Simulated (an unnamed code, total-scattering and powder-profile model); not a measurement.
# Sr2MgP2: G(r) from the structure

Space group P-3m1 (no. 164), a = 4.8886 Å, c = 6.3294 Å.

| site | atom | x | y | z |
| --- | --- | --- | --- | --- |
| 2d | Sr | 2/3 | 1/3 | 0.2941 |
| 2d | P | 2/3 | 1/3 | 0.8013 |
| 1a | Mg | 0 | 0 | 0 |

The structure is made up (other elements in a known structure type) and was relaxed with DFT (PBEsol) in that symmetry; it need not be stable.

G(r) = 4πr[ρ(r) − ρ₀] is calculated in real space: each pair gives a Gaussian of variance (Ui + Uj)(1 − δ₂/r² + Qbroad²r²) and weight bi bj/⟨b⟩², damped by exp(−(Qdamp r)²/2) and cut at Qmax. Settings: X-ray weights (bi = Z), Uiso Sr 0.0103, P 0.0138, Mg 0.0127 Å², Qmax 24 Å⁻¹, Qdamp 0.02 Å⁻¹, Qbroad 0 Å⁻¹, δ₂ 2.5 Å², r up to 10.0 Å.

Predict G(r) up to 10 Å.

| maximum (Å) | G (Å⁻²) | heaviest pairs near it |
| --- | --- | --- |
| 2.94 | 1.8 | Sr–P 2.886 Å, 3 per Sr on average |
| 3.83 | 0.9 | Sr–Sr 3.842 Å, 3 per Sr on average; P–P 3.781 Å, 3 per P on average |

Weights bi bj/⟨b⟩² an atom pair: Sr–Sr 2.59, Sr–P 1.02, Sr–Mg 0.82, P–P 0.40, P–Mg 0.32, Mg–Mg 0.26.

Further pairs under 3.3 Å, not among the heaviest above: P–Mg 3.090 Å, 3 per P; Sr–P 3.119 Å, 1 per Sr; Sr–P 3.210 Å, 1 per Sr.

Maxima of clear prominence from the shortest distance on, r in Å (G in Å⁻²): 2.94 (1.8), 3.83 (0.9), 4.85 (2.9), 5.82 (3.7), 7.97 (4.8), 8.41 (0.9), 9.01 (-0.2).

```text
 0.90  -0.43   1.00  -0.48   1.10  -0.53   1.20  -0.57
 1.30  -0.62   1.40  -0.67   1.50  -0.72   1.60  -0.77
 1.70  -0.81   1.80  -0.86   1.90  -0.91   2.00  -0.95
 2.10  -1.01   2.20  -1.05   2.30  -1.10   2.40  -1.15
 2.50  -1.16   2.60  -1.02   2.70  -0.34   2.80   0.89
 2.90   1.74   3.00   1.71   3.10   1.40   3.20   1.23
 3.30   1.03   3.40   0.53   3.50  -0.26   3.60  -0.65
 3.70  -0.00   3.80   0.87   3.90   0.61   4.00  -0.60
 4.10  -1.58   4.20  -1.94   4.30  -2.00   4.40  -1.81
 4.50  -1.10   4.60   0.18   4.70   1.66   4.80   2.78
 4.90   2.68   5.00   1.11   5.10  -0.58   5.20  -1.25
 5.30  -1.39   5.40  -1.51   5.50  -1.13   5.60   0.29
 5.70   2.39   5.80   3.68   5.90   3.00   6.00   1.25
 6.10   0.20   6.20   0.28   6.30   0.38   6.40  -0.33
 6.50  -1.35   6.60  -1.82   6.70  -1.71   6.80  -1.75
 6.90  -2.23   7.00  -2.63   7.10  -2.58   7.20  -2.21
 7.30  -1.50   7.40  -0.47   7.50   0.39   7.60   0.63
 7.70   0.82   7.80   2.13   7.90   4.17   8.00   4.66
 8.10   2.78   8.20   0.80   8.30   0.51   8.40   0.88
 8.50   0.53   8.60  -0.36   8.70  -1.06   8.80  -1.17
 8.90  -0.66   9.00  -0.18   9.10  -0.47   9.20  -1.12
 9.30  -1.28   9.40  -1.26   9.50  -1.70   9.60  -2.14
 9.70  -2.08   9.80  -1.98   9.90  -2.12  10.00  -1.78
```
(pairs of r in Å and G in Å⁻²)

Run time: 12 s on 4 threads of AMD EPYC 7B13 (Zen 3), shared host (unnamed code, cell relaxation, PBEsol, Sr2MgP2, 5 atoms, k-mesh 6×6×4, cutoff 420 eV).

[Logs are printed without paths, hosts, clocks, repeated set-up lines and the standing remarks that a program may print on its own settings, such as how far it seeks lower states.]

[A formula made up here can match a known compound.]
